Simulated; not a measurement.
# Calculated records

**Pt wire along [100], 13 atoms a period: bands along the axis**

The cell holds 13 atoms: 13 Pt. Cell: a = 14.740 Å, b = 14.740 Å, c = 4.033 Å, α = 90.0°, β = 90.0°, γ = 90.0°. Vacuum lies along a and b. The structure's axis is c.

```yaml
method: DFT PBE, plane waves, PAW; relaxation of a wire's period; PAW set soft_1 (and 1 further level or step)
program: unnamed code
settings_of_one_run: cutoff 420 eV, 1×1×21 k-mesh, Fermi-Dirac occupations, smearing width 0.05 eV, PAW set soft 1
cost: 2 runs, 5 min in all on 4 threads of Intel Xeon Platinum 8375C at 2.90GHz (Ice Lake), shared host (the runs of this entry)
notes: Values taken over the cell’s volume include its vacuum. Spin-orbit coupling is left out. Spin-orbit coupling is left out, which matters for the bands of heavy atoms.
cell_length_pbe: 4.033 Å
ballistic_conductance_by_band_crossings_a_lower_bound_pbe: 3 G₀
```

Under PBE the cell's length is 4.03 Å, and the bands cross the Fermi level 3 times between Γ and Z, which gives a perfect wire at least 3 G₀ (opposite crossings within one step of the path cancel in such a count). No spin was allowed, though thin wires with open d shells can turn magnetic.

[Logs are printed without paths, hosts, clocks, repeated set-up lines and the standing remarks that a program may print on its own settings, such as how far it seeks lower states.]

[Hosts, paths, dates, database ids (printed as entryN), source tags and the programs' standing remarks are cut or masked in the printed files.]
